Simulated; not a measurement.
# 1T-ZrS2 bilayer (AB) in a perpendicular field, part 2 of 2

What dipole does a perpendicular field induce in the 1T-ZrS2 bilayer (AB), and does the gap follow? A positive field points along +c.

Plane-wave DFT, PBEsol-D3(BJ), built-in PAW (the session's first sound run).

So far. Step 10 (Relaxing in the field, field -0.1 V/Å): The dipole is -0.0615 e·Å, and the gap on the mesh 0.692 eV. Step 11 (Response, atoms relaxed): The induced dipole is that of a conductor 9.92 Å thick.

## 12. Same geometry, cutoff 420 eV, functional LDA

This step: plane-wave DFT, LDA, built-in PAW.

The geometry is kept and the functional is LDA; other changes against the main runs: SCF threshold 1.0e-10 → 1.0e-09 eV, k-mesh 18×18×1 → 6×6×1 and no dispersion term, which doesn't act on the electrons.

input.yaml

```yaml
crystal:
  lattice:
    - [3.5982807871, 0.0, 0.0]
    - [-1.7991403936, 3.1162025716, 0.0]
    - [0.0, 0.0, 26.6253495419]
  atoms:
    - { symbol: S, position: [0.6666666667, 0.3333333333, 0.3380237313] }
    - { symbol: Zr, position: [0.0, 0.0, 0.3928415696] }
    - { symbol: S, position: [0.3333333333, 0.6666666667, 0.4475208653] }
    - { symbol: S, position: [0.0, 0.0, 0.5524791347] }
    - { symbol: Zr, position: [0.3333333333, 0.6666666667, 0.6071584304] }
    - { symbol: S, position: [0.6666666667, 0.3333333333, 0.6619762687] }
kpoints:
  mp_grid: { grid: [6, 6, 1] }
hamiltonian:
  xc: lda
scf:
  occupations: { method: fermi_dirac, width: 0.05 }
  convergence: { dr2_threshold: 1.0e-09 }
efield:
  axis: 3
  dipole_correction: true
  ramp_position: 0.97
  ramp_width: 0.06
  amplitude: 0.1
output:
  write_potential: true
  write_density: true
  volumetric_format: npy
```

Command:

```
$ dft run input.yaml --threads 4 --pin off --max-ram 6144MiB --backend cpu --events-out ev --progress --plain --runs-dir out
```

It took 4.2 s on 4 threads of Arm Neoverse N1, shared host; peak memory 0.51 GiB; 15 s of CPU time.

Numbers from this step:

| Quantity | Value |
| --- | --- |
| energy at zero smearing | -11642.3289 eV |
| dipole along the normal | 0.06014 e·Å |

The dipole is 0.0601 e·Å.

## 13. Same geometry, cutoff 420 eV, functional LDA (run 2)

The same run in the opposite field.

input.yaml: that of step 12 with these lines changed.

```diff
@@ -24,3 +24,3 @@
   ramp_width: 0.06
-  amplitude: 0.1
+  amplitude: -0.1
 output:
```

Wall time 4.2 s (4 threads); peak memory 0.51 GiB.

The dipole is -0.0601 e·Å.

## 14. Response at this level

This step: plane-wave DFT, LDA, built-in PAW; response to a field along the normal, atoms held.

The two signs of the field give the slope at this level.

This step gave:

- equivalent conductor thickness p/(ε₀AE): 9.706 Å
- distance between the outer atoms: 8.625 Å

The induced dipole is that of a conductor 9.71 Å thick.

## 15. Same geometry, cutoff 420 eV, functional PBE

This step: plane-wave DFT, PBE, built-in PAW.

The geometry is kept and the functional is PBE; other changes against the main runs: SCF threshold 1.0e-10 → 1.0e-09 eV, k-mesh 18×18×1 → 6×6×1 and no dispersion term, which doesn't act on the electrons.

input.yaml: that of step 13 with these lines changed.

```diff
@@ -15,3 +15,3 @@
 hamiltonian:
-  xc: lda
+  xc: pbe
 scf:
@@ -24,3 +24,3 @@
   ramp_width: 0.06
-  amplitude: -0.1
+  amplitude: 0.1
 output:
```

Wall time 4.4 s (4 threads); peak memory 0.53 GiB; 16 s of CPU time.

The dipole is 0.0596 e·Å.

## 16. Same geometry, cutoff 420 eV, functional PBE (run 2)

input.yaml: that of step 15 with these lines changed.

```diff
@@ -24,3 +24,3 @@
   ramp_width: 0.06
-  amplitude: 0.1
+  amplitude: -0.1
 output:
```

Elapsed: 4.5 s, on 4 threads; peak memory 0.53 GiB.

The dipole is -0.0596 e·Å.

## 17. Response at this level

This step: plane-wave DFT, PBE, built-in PAW; response to a field along the normal, atoms held.

The induced dipole is that of a conductor 9.62 Å thick.

## 18. Same geometry, cutoff 500 eV, functional r2SCAN

This step: plane-wave DFT, r2SCAN, built-in PAW.

The geometry is kept and the functional is r2SCAN; other changes against the main runs: SCF threshold 1.0e-10 → 1.0e-09 eV, cutoff 420 → 500, k-mesh 18×18×1 → 6×6×1 and no dispersion term, which doesn't act on the electrons.

input.yaml: that of step 16 with these lines changed.

```diff
@@ -15,3 +15,3 @@
 hamiltonian:
-  xc: pbe
+  xc: r2scan
 scf:
@@ -24,3 +24,3 @@
   ramp_width: 0.06
-  amplitude: -0.1
+  amplitude: 0.1
 output:
```

It took 12 s on 4 threads; peak memory 1 GiB.

The dipole is 0.0587 e·Å.

## 19. Same geometry, cutoff 500 eV, functional r2SCAN (run 2)

input.yaml: that of step 18 with these lines changed.

```diff
@@ -24,3 +24,3 @@
   ramp_width: 0.06
-  amplitude: 0.1
+  amplitude: -0.1
 output:
```

Wall time 12 s (4 threads); peak memory 1 GiB.

The dipole is -0.0587 e·Å.

## 20. Response at this level

This step: plane-wave DFT, r2SCAN, built-in PAW; response to a field along the normal, atoms held.

The induced dipole is that of a conductor 9.47 Å thick.

## 21. Same geometry, cutoff 420 eV, functional HSE06

This step: plane-wave DFT, HSE06, built-in PAW.

The geometry is kept and the functional is HSE06; other changes against the main runs: SCF threshold 1.0e-10 → 1.0e-09 eV, k-mesh 18×18×1 → 6×6×1 and no dispersion term, which doesn't act on the electrons.

input.yaml: that of step 19 with these lines changed.

```diff
@@ -15,3 +15,3 @@
 hamiltonian:
-  xc: r2scan
+  xc: hse06
 scf:
@@ -24,3 +24,3 @@
   ramp_width: 0.06
-  amplitude: -0.1
+  amplitude: 0.1
 output:
```

Run time: 66 s. Hardware: 4 threads; peak memory 3.6 GiB; 4.2 min of CPU time.

The dipole is 0.0581 e·Å.

## 22. Same geometry, cutoff 420 eV, functional HSE06 (run 2)

input.yaml: that of step 21 with these lines changed.

```diff
@@ -24,3 +24,3 @@
   ramp_width: 0.06
-  amplitude: 0.1
+  amplitude: -0.1
 output:
```

It took 66 s on 4 threads; peak memory 3.6 GiB; 4.2 min of CPU time.

The dipole is -0.0581 e·Å.

## 23. The series together

Times are for 4 threads of Arm Neoverse N1, shared host. The series side by side:

| no. | functional | field | dipole along the normal (e·Å) | time | memory (GiB) |
| --- | --- | --- | --- | --- | --- |
| 1 | lda | 0.1 V/Å | 0.06014 | 4.2 s | 0.51 |
| 2 | lda | -0.1 V/Å | -0.06014 | 4.2 s | 0.51 |
| 3 | pbe | 0.1 V/Å | 0.05961 | 4.4 s | 0.53 |
| 4 | pbe | -0.1 V/Å | -0.05962 | 4.5 s | 0.53 |
| 5 | r2scan | 0.1 V/Å | 0.05866 | 12 s | 1.0 |
| 6 | r2scan | -0.1 V/Å | -0.05866 | 12 s | 1.0 |
| 7 | hse06 | 0.1 V/Å | 0.05811 | 66 s | 3.6 |
| 8 | hse06 | -0.1 V/Å | -0.05811 | 66 s | 3.6 |

## 24. Response at this level

This step: plane-wave DFT, HSE06, built-in PAW; response to a field along the normal, atoms held.

The induced dipole is that of a conductor 9.38 Å thick.

## 25. The same run with other settings: efield.amplitude = 0.2

This step: plane-wave DFT, PBEsol-D3(BJ), built-in PAW.

A run with a changed input: it repeats the earlier run at 0.1 V/Å with efield.amplitude from 0.1 to 0.2.

input.yaml: that of step 22 with these lines changed.

```diff
@@ -13,8 +13,12 @@
 kpoints:
-  mp_grid: { grid: [6, 6, 1] }
+  mp_grid: { grid: [18, 18, 1] }
+  band_path:
+    path: [[0, 0, 0], [0.5, 0, 0], [0.33333333, 0.33333333, 0], [0, 0, 0]]
+    npoints: 16
 hamiltonian:
-  xc: hse06
+  xc: pbesol
+  dispersion: d3bj
 scf:
   occupations: { method: fermi_dirac, width: 0.05 }
-  convergence: { dr2_threshold: 1.0e-09 }
+  convergence: { dr2_threshold: 1.0e-10 }
 efield:
@@ -24,3 +28,3 @@
   ramp_width: 0.06
-  amplitude: -0.1
+  amplitude: 0.2
 output:
```

The job ended after 28 s (4 threads; peak memory 0.74 GiB).

Numbers from this step:

| Property | Result |
| --- | --- |
| dipole along the normal | 0.1196 e·Å |
| gap along the path | 0.6449 eV |
| smallest direct gap along the path | 1.445 eV |
| gap, the smaller of path and mesh | 0.6449 eV |

Electronic bands along the path, in eV, zero at the Fermi level of the run, which the smearing sets inside the gap:

| point | band 21 | band 22 | band 23 | band 24 | band 25 | band 26 | band 27 | band 28 |
| --- | --- | --- | --- | --- | --- | --- | --- | --- |
| Γ | -0.50 | -0.50 | -0.30 | -0.30 | 1.15 | 1.15 | 1.32 | 1.32 |
| halfway | -1.41 | -1.19 | -1.05 | -0.83 | 0.82 | 1.14 | 2.39 | 2.58 |
| M | -1.77 | -1.51 | -1.48 | -1.22 | 0.35 | 0.78 | 3.06 | 3.23 |
| halfway | -2.22 | -2.13 | -1.95 | -1.46 | 1.16 | 1.53 | 2.93 | 3.04 |
| K | -2.46 | -2.24 | -1.82 | -1.76 | 1.97 | 2.13 | 2.62 | 2.71 |
| halfway | -2.15 | -1.91 | -1.05 | -0.86 | 1.51 | 1.67 | 1.81 | 2.12 |
| Γ | -0.50 | -0.50 | -0.30 | -0.30 | 1.15 | 1.15 | 1.32 | 1.32 |

| quantity | this run | earlier run | difference |
| --- | --- | --- | --- |
| dipole along the normal (e·Å) | 0.1196 | 0.05980 | 0.060 |
| gap along the path (eV) | 0.6449 | 0.6878 | -0.043 |
| smallest direct gap along the path (eV) | 1.445 | 1.517 | -0.071 |

The applied field differs, and the slope found earlier predicts a dipole of 0.120 e·Å; this run gives 0.120 e·Å, in line with it.

Besides the dipole, what moves beyond 0.01 in its unit (for the dipole 0.5 % and 5e-5 e·Å): smallest direct gap along the path (-0.0714 eV) and gap along the path (-0.0429 eV).

## 26. Varying the input: efield.ramp_width = 0.15

Another changed input: it repeats the earlier run at 0.1 V/Å with efield.ramp_width from 0.06 to 0.15.

input.yaml: that of step 25 with these lines changed.

```diff
@@ -27,4 +27,4 @@
   ramp_position: 0.97
-  ramp_width: 0.06
-  amplitude: 0.2
+  ramp_width: 0.15
+  amplitude: 0.1
 output:
```

Run time: 30 s. Hardware: 4 threads; peak memory 0.73 GiB.

This step gave:

```
dipole along the normal            : 0.05980 e·Å
gap along the path                 : 0.6878 eV
smallest direct gap along the path : 1.517 eV
gap, the smaller of path and mesh  : 0.6878 eV
```

The electronic bands at the labelled points (eV, zero at the Fermi level of the run, which the smearing sets inside the gap):

| point | band 21 | band 22 | band 23 | band 24 | band 25 | band 26 | band 27 | band 28 |
| --- | --- | --- | --- | --- | --- | --- | --- | --- |
| Γ | -0.46 | -0.46 | -0.32 | -0.32 | 1.20 | 1.20 | 1.28 | 1.28 |
| halfway | -1.38 | -1.21 | -1.01 | -0.85 | 0.84 | 1.13 | 2.44 | 2.56 |
| M | -1.75 | -1.52 | -1.45 | -1.23 | 0.37 | 0.77 | 3.11 | 3.20 |
| halfway | -2.20 | -2.15 | -1.94 | -1.46 | 1.18 | 1.52 | 2.96 | 3.07 |
| K | -2.40 | -2.29 | -1.80 | -1.77 | 2.02 | 2.10 | 2.65 | 2.76 |
| halfway | -2.13 | -1.93 | -1.01 | -0.89 | 1.54 | 1.66 | 1.82 | 2.11 |
| Γ | -0.46 | -0.46 | -0.32 | -0.32 | 1.20 | 1.20 | 1.28 | 1.28 |

| quantity | this run | earlier run | difference |
| --- | --- | --- | --- |
| dipole along the normal (e·Å) | 0.05980 | 0.05980 | -1.1e-7 |
| gap along the path (eV) | 0.6878 | 0.6878 | 0 |
| smallest direct gap along the path (eV) | 1.517 | 1.517 | 0 |

Nothing in the table moves by 0.01 in its unit (for the dipole 0.5 % and 5e-5 e·Å).

## 27. Summary of results

| Property | Result |
| --- | --- |
| gap without field | 0.706 eV |
| ionisation energy, upper face | 6.28 eV |
| electron affinity, upper face | 5.58 eV |
| equivalent conductor thickness, atoms held | 9.65 Å |
| equivalent conductor thickness, atoms relaxed | 9.92 Å |
| equivalent conductor thickness, LDA | 9.71 Å |
| equivalent conductor thickness, PBE | 9.62 Å |
| equivalent conductor thickness, r2SCAN | 9.47 Å |
| equivalent conductor thickness, HSE06 | 9.38 Å |

What this shows: The induced dipole equals that of a perfect conductor 9.65 Å thick, while the outer atoms lie 8.63 Å apart; an out-of-plane ε follows only once a thickness t is chosen, by 1 − 1/ε = 9.65 Å / t. The gap goes from 0.71 eV to 0.46 eV at 0.5 V/Å. Letting the atoms follow the field adds 0.27 Å to the equivalent conductor thickness: the ionic part of the response. Across the functionals the thickness runs from 9.38 to 9.71 Å; those runs use a coarser k-mesh, so they are to be compared with each other. With the field reversed the gap is 0.59 eV at -0.3 V/Å. Semilocal functionals give gaps that are too small, and excitons are not included. Spin-orbit coupling is left out. With this functional, D3(BJ) tends to leave the relaxed cell short of measured lattice constants, by some per cent.

[Logs are printed without paths, hosts, clocks, repeated set-up lines and the standing remarks that a program may print on its own settings, such as how far it seeks lower states.]

[Hosts, paths, dates, database ids (printed as entryN), source tags and the programs' standing remarks are cut or masked in the printed files.]

[Maps of the electrostatic potential energy from the program leave out the sawtooth potential of an applied field or a dipole correction, so their vacuum need not be flat; planar profiles and work functions include it.]
